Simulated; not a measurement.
# Pt(111) / 4.5 Å / 3 layers Os(0001) / 5.5 Å / Pt(111): current against voltage

Does scattering inside the middle film matter for Pt(111) / 4.5 Å / 3 layers Os(0001) / 5.5 Å / Pt(111)?

Main program and level: unnamed code; plane-wave DFT, PBE, PAW files; density and current solved under bias between two reservoirs (Landauer), atoms on ideal sites; PAW set soft_1.

### 1. The structure

The cell holds 25 atoms: 22 Pt and 3 Os. Its edges and angles: a = 2.773 Å, b = 2.773 Å, c = 73.484 Å, α = 90.0°, β = 90.0°, γ = 120.0°. It derives from Pt and Os. Regions: left lead, 11 atoms (11 Pt); right lead, 11 atoms (11 Pt); film, 3 atoms (3 Os). Vacuum lies along c.

### 2. With a voltage probe of 100 meV

The density is solved on a 8×8 mesh with one point along the slab's normal, since vacuum closes the cell; the transmission takes a finer 16×16 mesh, because tunnelling weighs small parts of the zone. The current is taken at 300 K, and the energy step of 0.036 eV resolves that Fermi function; the density is filled with the wider smearing of 0.1 eV, which the coarser mesh needs. The outer part of each lead acts as a reservoir. The middle film gets a voltage probe: a level width of 0.1 eV and a Fermi level of its own, at which no net current enters it.

File input.yaml:

```yaml
crystal:
  lattice:
    - [2.7731313745, 0.0, 0.0]
    - [-1.3865656872, 2.4016022183, 0.0]
    - [0.0, 0.0, 73.4840032971]
  atoms:
    - { symbol: Pt, position: [0.0, 0.0, 0.0952588276] }
    - { symbol: Pt, position: [0.3333333333, 0.6666666667, 0.1260716873] }
    - { symbol: Pt, position: [0.6666666667, 0.3333333333, 0.156884547] }
    - { symbol: Pt, position: [0.0, 0.0, 0.1876974068] }
    - { symbol: Pt, position: [0.3333333333, 0.6666666667, 0.2185102665] }
    - { symbol: Pt, position: [0.6666666667, 0.3333333333, 0.2493231262] }
    - { symbol: Pt, position: [0.0, 0.0, 0.2801359859] }
    - { symbol: Pt, position: [0.3333333333, 0.6666666667, 0.3109488457] }
    - { symbol: Pt, position: [0.6666666667, 0.3333333333, 0.3417617054] }
    - { symbol: Pt, position: [0.0, 0.0, 0.3725745651] }
    - { symbol: Pt, position: [0.3333333333, 0.6666666667, 0.4033874248] }
    - { symbol: Os, position: [0.6666666667, 0.3333333333, 0.4646252426] }
    - { symbol: Os, position: [0.3333333333, 0.6666666667, 0.493195798] }
    - { symbol: Os, position: [0.6666666667, 0.3333333333, 0.5217663535] }
    - { symbol: Pt, position: [0.0, 0.0, 0.5966125752] }
    - { symbol: Pt, position: [0.3333333333, 0.6666666667, 0.6274254349] }
    - { symbol: Pt, position: [0.6666666667, 0.3333333333, 0.6582382946] }
    - { symbol: Pt, position: [0.0, 0.0, 0.6890511543] }
    - { symbol: Pt, position: [0.3333333333, 0.6666666667, 0.7198640141] }
    - { symbol: Pt, position: [0.6666666667, 0.3333333333, 0.7506768738] }
    - { symbol: Pt, position: [0.0, 0.0, 0.7814897335] }
    - { symbol: Pt, position: [0.3333333333, 0.6666666667, 0.8123025932] }
    - { symbol: Pt, position: [0.6666666667, 0.3333333333, 0.843115453] }
    - { symbol: Pt, position: [0.0, 0.0, 0.8739283127] }
    - { symbol: Pt, position: [0.3333333333, 0.6666666667, 0.9047411724] }
kpoints:
  mp_grid: { grid: [8, 8, 1] }
hamiltonian:
  xc: pbe
  pseudopotentials: { kind: paw, paw: { folder: soft_1 } }
scf:
  occupations: { method: fermi_dirac, width: 0.1 }
  max_iter: 80
output:
  current_voltage:
    leads: [[4, 5], [18, 19]]
    bias: [0.5]
    kmesh: [16, 16]
    de: 0.036
    electrode_ends: [10, 14]
    voltage_probe: { sites: [11, 13], broadening: 0.1 }
  write_potential: true
  write_density: true
  volumetric_format: npy
```

Launch:

```console
dft run input.yaml --threads 4 --pin off --max-ram 15360MiB --backend cpu --events-out ev --progress --plain --runs-dir out
```

Numbers of over 12 decimals in the logs are rounded to 6 here.

Log:

```text
Engine: dft, aarch64-unknown-linux-gnu
Pseudopotentials: kind: paw
Pseudopotential: Pt, paw, valence charge 18, recommended cutoff 420 eV (normal), soft_1/Pt.paw
Pseudopotential: Os, paw, valence charge 16, recommended cutoff 420 eV (normal), soft_1/Os.paw
Functional definition: PBE
  parameter kappa = 0.804
  parameter beta = 0.066725
  exchange = pbe_x(kappa = kappa, mu = beta*pi^2/3)
  correlation = pbe_c(beta = beta)
Crystal: 25 atoms, lattice volume = 489.400 Å³
Basis set: ecut = 420 eV, 9605 PW (Γ)
Bands: 267, of which v1, the nominal top of the filled ones, is band 222 counted from 1 (221 counted from 0)
Symmetry: 6 space group operations
Space group: P3m1 (ITA 156), of the structure as read, at distance tolerance 7.9e-5 Å
k-points: 10 of 64 (time reversal used)
Non-local potential: Pt, projectors of the file, l = 0: 3, l = 1: 2, l = 2: 2, l = 3: 1
Non-local potential: Os, projectors of the file, l = 0: 3, l = 1: 2, l = 2: 2, l = 3: 1
PAW form: soft (Blöchl's): semilocal exchange-correlation on the pseudo side does not see the compensation charge
PAW one-centre angular grid: Pt, 590 points (default); XC on 64 Gauss nodes
PAW one-centre angular grid: Os, 590 points (default); XC on 64 Gauss nodes
Initial wavefunctions: pseudopotential atomic-orbital guess
Functional: x = pbe(κ = 0.804, μ = 0.219515), c = pbe(β = 0.066725)
SCF iter   1: F=—  HF=-309710.963019 eV  |F-HF|=—  |Δ(HF+E_count)|=         —  Δρ=1.11e-1  dr2=3.77e3  ethr=3.10e-3  ⟨swp⟩=6.3  Hψ=9798  notcnv=0  defer=97
preconditioner: auto → LDOS  [metal: Δε(μ)=0.029 eV  Ē_g=7.620 eV  σ=0.100 eV  W_gap=0.07  n_scr=152 (ndim 8)  ℏωp=26.2 eV  f_vac=0.201  D(μ)=39.91/eV (n_scr^D=478)  β→1.0]
SCF iter   2: F=—  HF=-309703.853370 eV  |F-HF|=—  |Δ(HF+E_count)|=    7.11e0  Δρ=6.91e-2  dr2=3.38e1  ethr=3.10e-3  ⟨swp⟩=3.0  Hψ=6165  notcnv=0  defer=170
SCF iter   3: F=—  HF=-309697.646751 eV  |F-HF|=—  |Δ(HF+E_count)|=    6.21e0  Δρ=2.18e-2  dr2=7.35e0  ethr=3.10e-3  ⟨swp⟩=2.3  Hψ=5406  notcnv=0  defer=181
SCF iter   4: F=—  HF=-309696.802657 eV  |F-HF|=—  |Δ(HF+E_count)|=   8.44e-1  Δρ=3.65e-3  dr2=8.66e-1  ethr=1.66e-3  ⟨swp⟩=2.5  Hψ=4080  notcnv=0  defer=177
SCF iter   5: F=—  HF=-309696.782481 eV  |F-HF|=—  |Δ(HF+E_count)|=   2.02e-2  Δρ=1.82e-3  dr2=1.60e-1  ethr=1.95e-4  ⟨swp⟩=2.1  Hψ=4009  notcnv=0  defer=171
SCF iter   6: F=—  HF=-309696.779846 eV  |F-HF|=—  |Δ(HF+E_count)|=   2.64e-3  Δρ=6.34e-4  dr2=9.73e-3  ethr=3.60e-5  ⟨swp⟩=1.5  Hψ=3218  notcnv=0  defer=171
SCF iter   7: F=—  HF=-309696.780072 eV  |F-HF|=—  |Δ(HF+E_count)|=   2.26e-4  Δρ=2.82e-4  dr2=2.20e-3  ethr=2.19e-6  ⟨swp⟩=2.0  Hψ=3704  notcnv=0  defer=171
SCF iter   8: F=—  HF=-309696.780080 eV  |F-HF|=—  |Δ(HF+E_count)|=   7.53e-6  Δρ=1.06e-4  dr2=5.37e-4  ethr=4.95e-7  ⟨swp⟩=1.9  Hψ=2971  notcnv=0  defer=171
SCF iter   9: F=—  HF=-309696.780065 eV  |F-HF|=—  |Δ(HF+E_count)|=   1.42e-5  Δρ=5.31e-5  dr2=9.58e-5  ethr=1.21e-7  ⟨swp⟩=1.7  Hψ=2820  notcnv=0  defer=171
SCF iter  10: F=—  HF=-309696.779854 eV  |F-HF|=—  |Δ(HF+E_count)|=   2.12e-4  Δρ=1.56e-5  dr2=7.37e-6  ethr=2.16e-8  ⟨swp⟩=1.6  Hψ=2848  notcnv=0  defer=171
SCF iter  11: F=—  HF=-309696.779854 eV  |F-HF|=—  |Δ(HF+E_count)|=   2.46e-7  Δρ=7.59e-6  dr2=9.10e-7  ethr=1.66e-9  ⟨swp⟩=2.0  Hψ=3365  notcnv=0  defer=171
SCF iter  12: F=—  HF=-309696.779854 eV  |F-HF|=—  |Δ(HF+E_count)|=   1.38e-8  Δρ=4.17e-6  dr2=1.89e-7  ethr=2.05e-10  ⟨swp⟩=2.5  Hψ=4434  notcnv=0  defer=171
SCF iter  13: F=-309696.779854 eV  HF=-309696.779854 eV  |F-HF|=3.42e-8  |Δ(HF+E_count)|=   2.56e-8  Δρ=1.42e-6  dr2=3.66e-8  ethr=2.25e-11  ⟨swp⟩=11.7  Hψ=9149  notcnv=0
SCF 1 converged in 13 iterations: F = -309696.779854 eV  dr2 = 3.66e-8
  greatest PAW one-centre occupation: 1.000 electrons in one spin orbital (limit 2), on the Pt atom at site 8 (counted from 0), in its partial waves of l = 0
bias +0 V, iteration  1: dr2 1.61e-1 eV, mean Fermi level 16.7463 eV
bias +0 V, iteration  2: dr2 1.03e-2 eV, mean Fermi level 16.7456 eV
bias +0 V, iteration  3: dr2 2.71e-3 eV, mean Fermi level 16.7475 eV
bias +0 V, iteration  4: dr2 3.78e-4 eV, mean Fermi level 16.7473 eV
bias +0 V, iteration  5: dr2 1.49e-4 eV, mean Fermi level 16.7476 eV
bias +0 V, iteration  6: dr2 2.64e-5 eV, mean Fermi level 16.7475 eV
bias +0 V, iteration  7: dr2 1.61e-5 eV, mean Fermi level 16.7475 eV
bias +0 V, iteration  8: dr2 4.14e-7 eV, mean Fermi level 16.7474 eV
bias +0 V, iteration  9: dr2 1.30e-7 eV, mean Fermi level 16.7475 eV
bias +0 V, iteration 10: dr2 1.73e-8 eV, mean Fermi level 16.7474 eV
transmission: 162 of 1620 steps passed
transmission: 324 of 1620 steps passed
[...]
transmission: 1620 of 1620 steps passed
bias +0.5 V, iteration  1: dr2 2.95e3 eV, mean Fermi level 16.7605 eV
bias +0.5 V, iteration  2: dr2 3.49e2 eV, mean Fermi level 16.7279 eV
bias +0.5 V, iteration  3: dr2 5.93e0 eV, mean Fermi level 16.7236 eV
bias +0.5 V, iteration  4: dr2 3.55e-1 eV, mean Fermi level 16.7238 eV
bias +0.5 V, iteration  5: dr2 1.39e-3 eV, mean Fermi level 16.7244 eV
bias +0.5 V, iteration  6: dr2 1.64e-3 eV, mean Fermi level 16.7242 eV
bias +0.5 V, iteration  7: dr2 2.30e-4 eV, mean Fermi level 16.7243 eV
bias +0.5 V, iteration  8: dr2 7.49e-5 eV, mean Fermi level 16.7243 eV
bias +0.5 V, iteration  9: dr2 1.24e-5 eV, mean Fermi level 16.7243 eV
bias +0.5 V, iteration 10: dr2 4.96e-7 eV, mean Fermi level 16.7243 eV
bias +0.5 V, iteration 11: dr2 2.59e-7 eV, mean Fermi level 16.7243 eV
bias +0.5 V, iteration 12: dr2 1.13e-8 eV, mean Fermi level 16.7243 eV
transmission: 162 of 1620 steps passed
transmission: 324 of 1620 steps passed
[...]
transmission: 1620 of 1620 steps passed
bias +0.5 V, iteration  1: dr2 9.50e-2 eV, mean Fermi level 16.7228 eV
bias +0.5 V, iteration  2: dr2 2.57e-2 eV, mean Fermi level 16.7228 eV
bias +0.5 V, iteration  3: dr2 7.79e-4 eV, mean Fermi level 16.7213 eV
bias +0.5 V, iteration  4: dr2 1.24e-5 eV, mean Fermi level 16.7218 eV
bias +0.5 V, iteration  5: dr2 1.20e-5 eV, mean Fermi level 16.7217 eV
bias +0.5 V, iteration  6: dr2 3.40e-6 eV, mean Fermi level 16.7218 eV
bias +0.5 V, iteration  7: dr2 9.91e-8 eV, mean Fermi level 16.7218 eV
transmission: 162 of 1620 steps passed
transmission: 324 of 1620 steps passed
[...]
transmission: 1620 of 1620 steps passed
bias +0.5 V, iteration  1: dr2 1.92e-2 eV, mean Fermi level 16.7225 eV
bias +0.5 V, iteration  2: dr2 5.77e-3 eV, mean Fermi level 16.7224 eV
bias +0.5 V, iteration  3: dr2 3.59e-4 eV, mean Fermi level 16.7231 eV
bias +0.5 V, iteration  4: dr2 2.95e-6 eV, mean Fermi level 16.7229 eV
bias +0.5 V, iteration  5: dr2 5.19e-6 eV, mean Fermi level 16.7229 eV
bias +0.5 V, iteration  6: dr2 5.40e-7 eV, mean Fermi level 16.7229 eV
bias +0.5 V, iteration  7: dr2 1.15e-8 eV, mean Fermi level 16.7229 eV
transmission: 162 of 1620 steps passed
transmission: 324 of 1620 steps passed
[...]
transmission: 1620 of 1620 steps passed
WARN: The output density's exchange-correlation potential varies sharply where the density is thin. Do not read a vacuum level from v_tot or v_xc, or from such a field of the output density. On a cell that repeats whose density bears no net charge and no dipole along the vacuum's axis use v_es (v_loc + v_h of the components); under efield.dipole_correction with no amplitude use v_es + v_field, which holds any externa [...]
SCF converged after 13 iterations
Free energy (F): -309696.779854 eV
Harris-Foulkes:  -309696.779854 eV  (|F-HF|=3.42e-8)
Internal energy: -309695.404890 eV  (E = F + TS)
E sigma→0 (E₀):  -309696.092372 eV
Entropy (-TS):   -1.374963 eV (-54.999 meV/atom)
Fermi energy:    16.742660 eV
--- Per-component energies (eV) ---
  E_band       = -6033.615315
  E_kinetic    = 14598.928602
  E_local      = -622876.346068  (includes V_loc(G=0)·N_el)
  E_nonlocal   = 5074.311094
  E_hartree    = 305802.922857
  E_xc         = -5807.555692
  E_vxc        = -6701.916625  (∫ρ·V_xc dr)
  E_paw        = -235786.124544  (= ΣΔE_a)
  E_vpaw       = -7734.477272  (= ΣTr[D̂ρ^β])
  E_aug_tail   = 0.026201  (compensation charges beyond the density's cutoff)
  E_ewald      = 229298.432660
  E_smearing   = -1.374963  (= −TS)
  E_closure    = -0.000000  (closes the sum)
  Σ components = -309696.779854   (vs F -309696.779854, Δ=0.00e0)
--- Band table (eV; the first three rows and the last of 10) ---
  k-point 0: bands = [... 218 lower, 15.5218, 15.5218, 15.6434, 15.8259, 15.8312, 15.8312, 15.8318, 15.8318, ... 41 higher]
  k-point 1: bands = [... 218 lower, 15.4072, 15.5229, 15.5845, 15.5852, 15.6484, 15.7437, 15.8669, 15.8675, ... 41 higher]
  k-point 2: bands = [... 218 lower, 15.7840, 15.7910, 15.7915, 15.9536, 15.9541, 16.1806, 16.2366, 16.2373, ... 41 higher]
  k-point 9: bands = [... 218 lower, 16.7789, 16.7965, 16.7974, 17.6601, 17.6706, 17.9846, 18.6546, 20.6648, ... 41 higher]
--- Current–voltage curve ---
  leads      : [4, 5] from 7.00 to 29.64 and [18, 19] from 43.84 to 66.48 Å, reservoirs outside 21.41 and 52.08
  electrodes : end at 29.64 and 43.84 Å
  density    : 284 bands, filled at a thermal energy of 1.000e-1 eV; current at 300 K
  bias (V)   current (A)   every other point   every other energy   edges, levels   drop (V)   electrons moved   misfit (meV)   iterations
        +0      0.0000e0            0.0000e0             0.0000e0        0.0000e0     +0.000            0.00e0           28.1   10
      +0.5     9.5496e-7           7.7899e-7            9.5484e-7       1.7193e-9     +0.497           6.18e-3           28.4   26
  At 0 V the conductance is 2.3629e-6 S, 3.5479e13 S/m².
```

Run time: 12 min. Hardware: 4 threads of Arm Neoverse V2, shared host; peak memory 3.4 GiB; 41 min of CPU time.

Numbers from this step:

```yaml
free_energy: -309696.7799 eV
energy_at_zero_smearing: -309696.0924 eV
fermi_energy: 16.74 eV
conductance_at_0_v: 3.55e13 S/m²
conductance_at_0_v_per_cell: 0.03050 G₀
current_at_0p5_v: 9.55e-7 A
voltage_drop_at_0p5_v: 0.4969 V
cell_area: 6.660 Å²
i_v_at_the_lowest_positive_bias_per_cell: 0.02465 G₀
```

Cell area 6.660 Å². Current through one cell, I against bias:

```tsv
bias (V)	current through one cell, I (μA)
0.000	0
0.500	0.955
```

Curves for up to five of the biases; the window between the two Fermi levels is ±V/2. Transmission per spin, zone mean against energy, zero at the mean Fermi level; read off at these points:

```tsv
energy (eV)	0 V	0.5 V
-0.540	-	0.0140
-0.504	-	0.0131
-0.432	-	0.0132
-0.396	-	0.0128
-0.324	-	0.0127
-0.288	0.0102	0.0123
-0.216	0.0101	0.0101
-0.180	0.0111	0.00963
-0.144	0.0117	0.00914
-0.072	0.0127	0.00883
-0.036	0.0134	0.00897
0.000	0.0122	0.00944
0.036	0.0134	0.01000
0.072	0.0138	0.0110
0.144	0.0125	0.0125
0.180	0.0120	0.0134
0.216	0.0114	0.0139
0.288	0.0102	0.0150
0.324	-	0.0147
0.396	-	0.0130
0.432	-	0.0125
0.504	-	0.0112
0.540	-	0.0107
```

Open channels of the leads at 0 V, zone mean against energy, zero at the Fermi level:

```tsv
energy (eV)	channels left	channels right
-0.288	1.91	1.91
-0.252	1.91	1.91
-0.216	1.81	1.86
-0.180	2	2
-0.144	2.05	2.05
-0.108	1.98	1.98
-0.072	2	2
-0.036	1.98	1.98
0.000	1.84	1.84
0.036	1.82	1.82
0.072	1.62	1.62
0.108	1.35	1.35
0.144	1.30	1.30
0.180	1.23	1.23
0.216	1.16	1.16
0.252	1.09	1.07
0.288	1.07	1.07
```

Table of Hartree potential energy less that at 0 V, planar mean, 0.5 V by z:

```tsv
z (Å)	Hartree potential energy less that at 0 V, planar mean, 0.5 V (eV)
0.0	-0.0267
2.5	0.0891
5.0	0.200
7.5	0.225
10.0	0.225
12.5	0.225
15.0	0.224
17.5	0.224
20.0	0.224
22.5	0.225
25.0	0.225
27.5	0.225
30.0	0.223
32.5	0.183
35.0	0.184
37.5	0.182
40.0	0.137
42.5	-0.230
45.0	-0.267
47.5	-0.272
50.0	-0.272
52.5	-0.274
55.0	-0.275
57.5	-0.274
60.0	-0.274
62.5	-0.274
65.0	-0.274
67.5	-0.274
70.0	-0.188
72.5	-0.0723
```

The biased cycles converged, and the potential of a lead differs from one period to the next by at most 28 meV, within some hundredths of an eV as wanted.

By hand: at 0.5 V the transmission averages 0.0106 per spin between −V/2 and V/2, so I ≈ G0 T V = 7.748×10⁻⁵ S × 0.0106 × 0.5 V = 4.1e-7 A, against 9.5e-7 A from the program's sum. The listed transmission is the coherent part alone; the rest of the current passes by way of the voltage probe.

(Part 1 of 2 ends here.)

[Logs are printed without paths, hosts, clocks, repeated set-up lines and the standing remarks that a program may print on its own settings, such as how far it seeks lower states.]

[Hosts, paths, dates, database ids (printed as entryN), source tags and the programs' standing remarks are cut or masked in the printed files.]
